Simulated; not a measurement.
# Stack of 1T-TaS2 under 1T-ZnBr2, unshifted in a perpendicular field

Wanted: the out-of-plane response of the stack of 1T-TaS2 under 1T-ZnBr2, unshifted. A positive field points along +c.

Method: plane-wave DFT, PBEsol-D3(BJ), built-in PAW, in the first sound run; inputs show where later runs differ.

Report form: the programs' logs are mostly left out.

## (1) Starting point

The cell holds 6 atoms: 2 S, 1 Ta, 2 Br and 1 Zn. Cell: a = 3.327 Å, b = 3.327 Å, c = 49.815 Å, α = 90.0°, β = 90.0°, γ = 120.0°. Regions: layer 1: 1T-TaS2, 3 atoms (2 S and 1 Ta); layer 2: 1T-ZnBr2, 3 atoms (2 Br and 1 Zn). Vacuum lies along c.

## (2) Relaxation

The starting cell is a guess, so the in-plane lattice and the atoms are relaxed first, with the slab cut off from its images along the normal.

input.yaml reads:

```yaml
crystal:
  lattice:
    - [3.327297, 0.0, 0.0]
    - [-1.6636485, 2.8815237279, 0.0]
    - [0.0, 0.0, 49.8145930149]
  atoms:
    - { symbol: S, position: [0.6666666667, 0.3333333333, 0.4055036642] }
    - { symbol: Ta, position: [0.0, 0.0, 0.4405130865], spin: 1.0 }
    - { symbol: S, position: [0.3333333333, 0.6666666667, 0.4755225088] }
    - { symbol: Br, position: [0.6666666667, 0.3333333333, 0.5377532691] }
    - { symbol: Zn, position: [0.0, 0.0, 0.5661248025] }
    - { symbol: Br, position: [0.3333333333, 0.6666666667, 0.5944963358] }
  periodic: [true, true, false]
magnetization:
  spin_polarized: true
kpoints:
  mp_grid: { grid: [12, 12, 1] }
hamiltonian:
  xc: pbesol
  dispersion: d3bj
scf:
  occupations: { method: fermi_dirac, width: 0.05 }
  convergence: { dr2_threshold: 1.0e-09 }
relax:
  f_tol: 0.004
  max_steps: 90
  cell: {}
output:
  write_potential: true
  write_density: true
  volumetric_format: npy
```

Run with:

```sh
$ dft run input.yaml --threads 4 --pin off --max-ram 12288MiB --backend cpu --events-out ev --progress --plain --runs-dir out
```

The job ended after 3.6 min (4 threads of Arm Neoverse V1, shared host; peak memory 1.2 GiB; 14 min of CPU time).

Relaxation path:

```
step  energy less that of the first step (eV)  largest force component (eV/Å)  volume (Å³)
   1                                   0.0000                          2.7907       477.61
   2                                  -1.0237                          0.9748       482.74
   3                                  -1.2351                          0.3528       506.01
   4                                  -1.2412                          0.2445       510.57
   5                                  -1.2527                          0.1200       511.23
   6                                  -1.2576                          0.0106       513.17
   7                                  -1.2578                          0.0040       513.30
   8                                  -1.2578                          0.0004       513.16
  9*                                  -1.2604                          0.0013       513.16
```

Relaxation steps marked * repeat the geometry before them on a plane-wave basis chosen anew for their cell, so energy and pressure can jump there.

Forces are held to the 6 operations that the run works with; a distortion that breaks them can't arise in this run.

```
cell as run  before  after  change
      a (Å)   3.327  3.449  +3.7 %
      b (Å)   3.327  3.449  +3.7 %
```

The atoms that moved most (Å, along periodic axes as changes of fractional coordinates times the final cell, across vacuum about the mean position):

```
atom     dx     dy      dz  length
  S1  0.000  0.000   0.468   0.468
 Br4  0.000  0.000  -0.346   0.346
 Ta2  0.000  0.000   0.201   0.201
 Zn5  0.000  0.000  -0.201   0.201
  S3  0.000  0.000  -0.074   0.074
 Br6  0.000  0.000  -0.048   0.048
```

Final coordinates:

```xyz
6
Lattice="3.4489 0.0000 0.0000 -1.7245 2.9868 0.0000 0.0000 0.0000 49.8146" Properties=species:S:1:pos:R:3
S     1.7245    0.9956   20.6683
Ta    0.0000    0.0000   22.1450
S     0.0000    1.9912   23.6138
Br    1.7245    0.9956   26.4419
Zn    0.0000    0.0000   28.0007
Br    0.0000    1.9912   29.5661
```

This step gave:

| Quantity | Value |
| --- | --- |
| energy at zero smearing | -20336.9835 eV |

The lattice constant a goes from 3.327 to 3.449 Å.

## (3) Single point, field 0, start network

A sawtooth potential applies the field, turning back in the middle of the vacuum. With the dipole correction the typed value is the field outside the slab. The induced dipole is small, so the SCF threshold is tight.

The cell differs from the one that the last finished run ended in (c 49.815 → 26.898 Å).

input.yaml reads:

```yaml
crystal:
  lattice:
    - [3.4489063475, 0.0, 0.0]
    - [-1.7244531738, 2.9868405122, 0.0]
    - [0.0, 0.0, 26.8978351404]
  atoms:
    - { symbol: S, position: [0.6666666667, 0.3333333333, 0.3345994186] }
    - { symbol: Ta, position: [0.0, 0.0, 0.3894986341] }
    - { symbol: S, position: [0.3333333333, 0.6666666667, 0.4441083937] }
    - { symbol: Br, position: [0.6666666667, 0.3333333333, 0.5492475407] }
    - { symbol: Zn, position: [0.0, 0.0, 0.607201783] }
    - { symbol: Br, position: [0.3333333333, 0.6666666667, 0.6654005814] }
kpoints:
  mp_grid: { grid: [18, 18, 1] }
  band_path:
    path: [[0, 0, 0], [0.5, 0, 0], [0.33333333, 0.33333333, 0], [0, 0, 0]]
    npoints: 16
hamiltonian:
  xc: pbesol
  dispersion: d3bj
scf:
  occupations: { method: fermi_dirac, width: 0.05 }
  convergence: { dr2_threshold: 1.0e-10 }
efield:
  axis: 3
  dipole_correction: true
  ramp_position: 0.97
  ramp_width: 0.06
  amplitude: 0
output:
  dos: { projected: true, e_range: [-6, 5] }
  bader: true
  write_potential: true
  write_density: true
  volumetric_format: npy
  elf: true
```

The job ended after 31 s (4 threads; peak memory 0.8 GiB; 2 min of CPU time).

Numbers from this step:

```yaml
energy_at_zero_smearing: -20336.9819 eV
work_function_upper_face: 4.926 eV
work_function_lower_face: 5.173 eV
dipole_along_the_normal: 0.01407 e·Å
step_between_the_vacuum_levels: -0.2472 eV
```

Running mean over a fixed 2.5 Å (it still follows the layers) of the planar mean; the ramp of the sawtooth is left out. Table of electron's electrostatic potential energy less the Fermi level by z:

z (Å), electron's electrostatic potential energy less the Fermi level (eV) and a bar from the least value:
```
        4        5.2 ##############################
        5        5.2 ##############################
        6        5.2 ##############################
        7        4.6 #############################
        8        0.7 #####################
        9       -4.9 ##########
       10      -10.0 
       11      -10.0 
       12       -4.7 ###########
       13       -0.5 ###################
       14       -2.8 ##############
       15       -6.4 #######
       16       -6.8 ######
       17       -7.6 #####
       18       -4.9 ##########
       19       -0.5 ###################
       20        4.5 #############################
       21        4.9 #############################
       22        4.9 ##############################
       23        4.9 ##############################
```

The density of states has structure finer than the step of the table below, so its rows give means over 0.25 eV, whole bins alone (the curve runs from -6 to 1.99 eV). Peaks (eV: height): -5.390: 6.82, -5.090: 6.89, -4.460: 9.24, -4.320: 8.88, -4.040: 24.2, -2.800: 8.87, -2.420: 9.59.

Table of density of states by energy, zero at the Fermi level; means over each step:

energy (eV), density of states (states/eV a cell) and a bar:
```
    -5.75        3.1 ##########
    -5.50        4.2 ##############
    -5.25        3.5 ############
    -5.00        4.8 ################
    -4.75        2.6 ########
    -4.50        4.3 ##############
    -4.25        4.3 ##############
    -4.00        9.0 ##############################
    -3.75        6.3 #####################
    -3.50        4.1 ##############
    -3.25        3.9 #############
    -3.00        4.9 ################
    -2.75        5.4 ##################
    -2.50        7.3 ########################
    -2.25        5.5 ##################
    -2.00        4.0 #############
    -1.75        4.1 ##############
    -1.50        2.0 ######
    -1.25        0.6 ##
    -1.00        0.1 
    -0.75        0.8 ##
    -0.50        1.0 ###
    -0.25        1.2 ####
     0.00        1.9 ######
     0.25        1.7 #####
     0.50        1.1 ###
     0.75        1.5 #####
     1.00        1.4 ####
     1.25        1.7 #####
     1.50        2.2 #######
     1.75        2.9 #########
```

Projected DOS per atom over height of the atomic layer and energy from the Fermi level. Layers: S Ta S Br Zn Br from below.

Values in states/eV, 22 rows by 6 columns, each cell a mean:
```
0.23 1.88 0.22 0.06 0.22 0.06
0.30 1.43 0.28 0.01 0.01 0.00
0.26 0.94 0.25 0.01 0.00 0.00
0.19 0.94 0.19 0.00 0.00 0.00
0.17 0.92 0.16 0.00 0.00 0.00
0.22 1.45 0.22 0.01 0.00 0.00
0.16 0.76 0.16 0.01 0.00 0.00
0.11 0.53 0.11 0.00 0.00 0.00
0.05 0.02 0.05 0.03 0.00 0.03
0.24 0.07 0.23 0.54 0.06 0.61
0.70 0.13 0.66 1.30 0.12 1.22
0.90 0.27 0.87 1.35 0.17 1.31
1.08 0.40 1.09 1.89 0.30 1.85
1.05 0.35 0.94 1.20 0.14 1.40
0.68 0.31 0.53 1.11 0.06 1.15
1.24 0.79 1.10 0.92 0.08 1.12
1.67 1.86 1.56 1.04 0.08 1.02
0.89 0.81 1.01 1.03 0.12 1.22
0.68 0.46 0.50 0.43 0.08 0.42
1.18 0.89 1.26 0.46 0.09 0.45
0.75 0.76 0.92 0.72 0.21 0.63
0.45 0.52 0.55 0.46 0.18 0.58
```
Columns: height of the atomic layer (Å) from 9 to 17.9 (not evenly spaced); rows upwards: energy from the Fermi level (eV) from -5.96 to 1.96.

The electronic bands at the labelled points (eV, zero at the Fermi level):

```
  point  band 22  band 23  band 24  band 25  band 26  band 27  band 28  band 29
      Γ    -1.29    -1.29    -0.99    -0.99    -0.07    -0.07     0.68     2.72
halfway    -2.50    -2.21    -1.86    -1.55    -0.44     1.42     1.76     3.11
      M    -2.81    -2.40    -2.23    -1.81    -0.92     1.84     2.05     2.46
halfway    -3.52    -3.01    -2.46    -2.42     0.13     1.89     2.04     2.38
      K    -3.51    -3.37    -2.73    -2.58     0.94     1.62     1.65     2.49
halfway    -3.04    -2.50    -2.14    -1.86     0.31     0.83     2.19     3.08
      Γ    -1.29    -1.29    -0.99    -0.99    -0.07    -0.07     0.68     2.72
```

ELF in the ca plane at fractional y = 0.000, with atoms of Ta and Zn within 0.2 Å of it. It is the smooth field of the valence electrons, not physical close to the nuclei.

Ten even steps from '0' (0.00) to '9' (0.84), each cell a mean:
```
00011158467211000000111000111000000000000000
00234326774244200013332111123321000000000000
13577742223677520157864211367875310000000000
35789874236898730389996312589998520000000000
36899875346899730389997312589998521000000000
24688863124788620278985211479987410000000000
01356533542465310135642111245653100000000000
00122248786222100001221100112110000000000000
00011167147311000000011000111000000000000000
```
Columns run along c (16.0 Å, from fractional 0.28 to 0.88 of the cell), rows up along a (3.4 Å). Atoms in or near the plane, at fractional coordinates: Ta at (0.39, 0.00), Zn at (0.61, 0.00).

Electrostatic potential energy in the ca plane at fractional y = 0.000, with atoms of Ta and Zn within 0.2 Å of it. With pseudopotentials it is smooth inside the atoms' cores, unlike the true potential.

Ten even steps from '0' (-43 eV) to '9' (6 eV), each cell a mean:
```
99999999999999999999862000278999999998410148
99999999999999999999985212589999999998743478
99999999999999999999887666788999999988887888
99999999999999999998888888888899998888999998
99999999999999999998888888888899998878999998
99999999999999999998888878888899999888888888
99999999999999999999986434789999999998865688
99999999999999999999973000479999999998521268
99999999999999999999862000268999999998300048
```
Columns run along c (16.0 Å, from fractional 0.06 to 0.66 of the cell; values clipped at the 3rd and 97th percentile), rows up along a (3.4 Å). Atoms in or near the plane, at fractional coordinates: Ta at (0.39, 0.00), Zn at (0.61, 0.00).

Valence density in the ca plane at fractional y = 0.000, with atoms of Ta and Zn within 0.2 Å of it. It is the smooth field of the valence electrons, not physical close to the nuclei.

Values in units of 1e0 e/Å³, 5 rows by 16 columns, each cell a mean:
```
0.0 0.1 1.8 2.9 0.3 0.0 0.0 0.1 3.9 3.5 0.1 0.0 0.0 0.0 0.0 0.0
0.0 0.3 0.4 0.5 0.3 0.1 0.1 0.3 0.3 0.3 0.3 0.1 0.0 0.0 0.0 0.0
0.1 0.4 0.3 0.2 0.4 0.2 0.2 0.5 0.2 0.2 0.5 0.2 0.0 0.0 0.0 0.0
0.0 0.2 0.6 0.9 0.3 0.1 0.1 0.3 0.4 0.4 0.3 0.1 0.0 0.0 0.0 0.0
0.0 0.1 2.2 3.4 0.3 0.0 0.0 0.1 7.5 6.6 0.1 0.0 0.0 0.0 0.0 0.0
```
Columns run along c (16.0 Å, from fractional 0.28 to 0.88 of the cell), rows up along a (3.4 Å). Atoms in or near the plane, at fractional coordinates: Ta at (0.39, 0.00), Zn at (0.61, 0.00).

The work function of the upper face is 4.93 eV.

## (4) Single point, field 0.1 V/Å

input.yaml, as its differences from that of step 3:

```diff
@@ -26,8 +26,6 @@
   dipole_correction: true
-  ramp_position: 0.97
-  ramp_width: 0.06
-  amplitude: 0
+  ramp_position: 0.9591
+  ramp_width: 0.0874
+  amplitude: 0.1
 output:
-  dos: { projected: true, e_range: [-6, 5] }
-  bader: true
   write_potential: true
@@ -35,2 +33 @@
   volumetric_format: npy
-  elf: true
```

Wall time 19 s (4 threads); peak memory 0.77 GiB; 75 s of CPU time.

The dipole is 0.0696 e·Å, 0.0555 e·Å from its value without field.

## (5) Atoms held, field -0.1 V/Å

input.yaml, as its differences from that of step 4:

```diff
@@ -28,3 +28,3 @@
   ramp_width: 0.0874
-  amplitude: 0.1
+  amplitude: -0.1
 output:
```

The job ended after 19 s (4 threads; peak memory 0.77 GiB; 76 s of CPU time).

The dipole is -0.0414 e·Å, -0.0555 e·Å from its value without field.

## (6) Atoms held, field 0.2 V/Å

input.yaml, as its differences from that of step 5:

```diff
@@ -28,3 +28,3 @@
   ramp_width: 0.0874
-  amplitude: -0.1
+  amplitude: 0.2
 output:
```

Elapsed: 20 s, on 4 threads; peak memory 0.77 GiB; 77 s of CPU time.

The dipole is 0.125 e·Å, 0.111 e·Å from its value without field.

## (7) Atoms held, field -0.2 V/Å

input.yaml, as its differences from that of step 6:

```diff
@@ -28,3 +28,3 @@
   ramp_width: 0.0874
-  amplitude: 0.2
+  amplitude: -0.2
 output:
```

Wall time 19 s (4 threads); peak memory 0.77 GiB; 76 s of CPU time.

The dipole is -0.0969 e·Å, -0.111 e·Å from its value without field.

## (8) Atoms held, field 0.35 V/Å

input.yaml, as its differences from that of step 7:

```diff
@@ -26,6 +26,8 @@
   dipole_correction: true
-  ramp_position: 0.9591
-  ramp_width: 0.0874
-  amplitude: -0.2
+  ramp_position: 0.9373
+  ramp_width: 0.1309
+  amplitude: 0.35
 output:
+  dos: { projected: true, e_range: [-6, 5] }
+  bader: true
   write_potential: true
@@ -33 +35,2 @@
   volumetric_format: npy
+  elf: true
```

Wall time 32 s (4 threads); peak memory 0.78 GiB; 2.1 min of CPU time.

The dipole is 0.209 e·Å, 0.195 e·Å from its value without field.

## (9) Response, atoms held

This step: plane-wave DFT, PBEsol-D3(BJ), built-in PAW; response to a field along the normal, atoms held.

The dipoles give the slope, and the difference of two potentials shows where the field is screened.

Numbers from this step:

```yaml
equivalent_conductor_thickness_p_eps_0ae: 9.753 Å
distance_between_the_outer_atoms: 8.898 Å
```

The dipole of the cell by applied field:

```
applied field (V/Å)  dipole of the cell (e·Å)
             -0.200                   -0.0969
             -0.100                   -0.0414
              0.000                    0.0141
              0.100                    0.0696
              0.200                     0.125
              0.350                     0.209
```

Local field over the applied field, running mean. From the potentials at -0.1 and 0.1 V/Å; running mean over 2.5 Å. The local field over applied field by z:

```
z (Å)  local field over applied field
    5                           0.998
    6                           0.976
    7                           0.837
    8                           0.508
    9                           0.183
   10                          0.0578
   11                          0.0562
   12                           0.152
   13                           0.272
   14                           0.246
   15                           0.139
   16                           0.133
   17                           0.134
   18                           0.210
   19                           0.522
   20                           0.849
   21                           0.980
   22                           0.998
```

The induced electron density oscillates, so the rows of the table below give means over windows of 2.99 Å about each position, cut where the curve ends. Its maxima inside the range that stand out by 2 % of the span (Å: e/Å³ per V/Å): 8.1: 0.00374, 10.9: 5.1e-4, 13.9: 0.00236, 17.0: 0.00154. Its minima: 10.0: -7.2e-4, 12.7: -0.00243, 15.7: -0.00155, 18.8: -0.00384.

Electrons, planar mean, per unit field. Table of induced electron density by z; means over each step:

```
z (Å)  induced electron density (e/Å³ per V/Å)
 5.53                                   1.5e-4
 8.52                                  0.00161
11.51                                  -6.6e-4
14.50                                   3.8e-4
17.49                                  -6.2e-4
20.48                                  -8.6e-4
```

By hand: between -0.1 and 0.1 V/Å the dipole changes by 0.1110 e·Å, a slope of 0.5552 e·Å²/V. A perfect conductor of thickness t has p = ε₀AEt, so t = 180.95 × 0.5552 / 10.301 = 9.75 Å (e/ε₀ = 180.95 V·Å, A in Å²).

The induced dipole is that of a conductor 9.75 Å thick.

## (10) Relaxing in the field, field 0.1 V/Å

This step: plane-wave DFT, PBEsol-D3(BJ), built-in PAW.

Now the atoms may follow the field. A weak field makes forces of meV/Å to tens of meV/Å, so the force tolerance is set well below the usual one.

input.yaml, the sections that differ from step 8:

```yaml
kpoints:
  mp_grid: { grid: [12, 12, 1] }
efield:
  axis: 3
  dipole_correction: true
  ramp_position: 0.9591
  ramp_width: 0.0874
  amplitude: 0.1
relax:
  f_tol: 0.001
  max_steps: 60
output:
  write_potential: true
  write_density: true
  volumetric_format: npy
# crystal, hamiltonian, scf: as in step 8
```

The job ended after 24 s (4 threads; peak memory 0.63 GiB; 93 s of CPU time).

Hardly anything moved in the relaxation; the energy changed by under 0.2 meV an atom.

This step gave:

- energy at zero smearing: -20336.9896 eV
- dipole along the normal: 0.07108 e·Å

The relaxation took 6 steps and lowered the energy by 7.0e-5 eV; the largest force on the free atoms ends at 1.1e-4 eV/Å.

The dipole is 0.0711 e·Å, 0.0570 e·Å from its value without field.

## (11) Relaxing in the field, field -0.1 V/Å

The opposite sign, again from the field-free geometry; the difference of the two cancels what relaxes without a field.

input.yaml, as its differences from that of step 10:

```diff
@@ -25,3 +25,3 @@
   ramp_width: 0.0874
-  amplitude: 0.1
+  amplitude: -0.1
 relax:
```

The job ended after 26 s (4 threads; peak memory 0.63 GiB; 1.7 min of CPU time).

Hardly anything moved in the relaxation; the energy changed by under 0.2 meV an atom.

Numbers from this step:

```yaml
energy_at_zero_smearing: -20336.9868 eV
dipole_along_the_normal: -0.04276 e·Å
```

The relaxation took 6 steps and lowered the energy by 7.1e-5 eV; the largest force on the free atoms ends at 5.9e-5 eV/Å.

The dipole is -0.0428 e·Å, -0.0568 e·Å from its value without field.

(Continued in part 2 of 2.)

[Logs are printed without paths, hosts, clocks, repeated set-up lines and the standing remarks that a program may print on its own settings, such as how far it seeks lower states.]

[Hosts, paths, dates, database ids (printed as entryN), source tags and the programs' standing remarks are cut or masked in the printed files.]

[Maps of the electrostatic potential energy from the program leave out the sawtooth potential of an applied field or a dipole correction, so their vacuum need not be flat; planar profiles and work functions include it.]

[The density of states shown here was stored with 400 of the rows of the run's finer table, so its peaks can read low, often by over a quarter, or be missed, and its means over a window can be off by a tenth or more.]
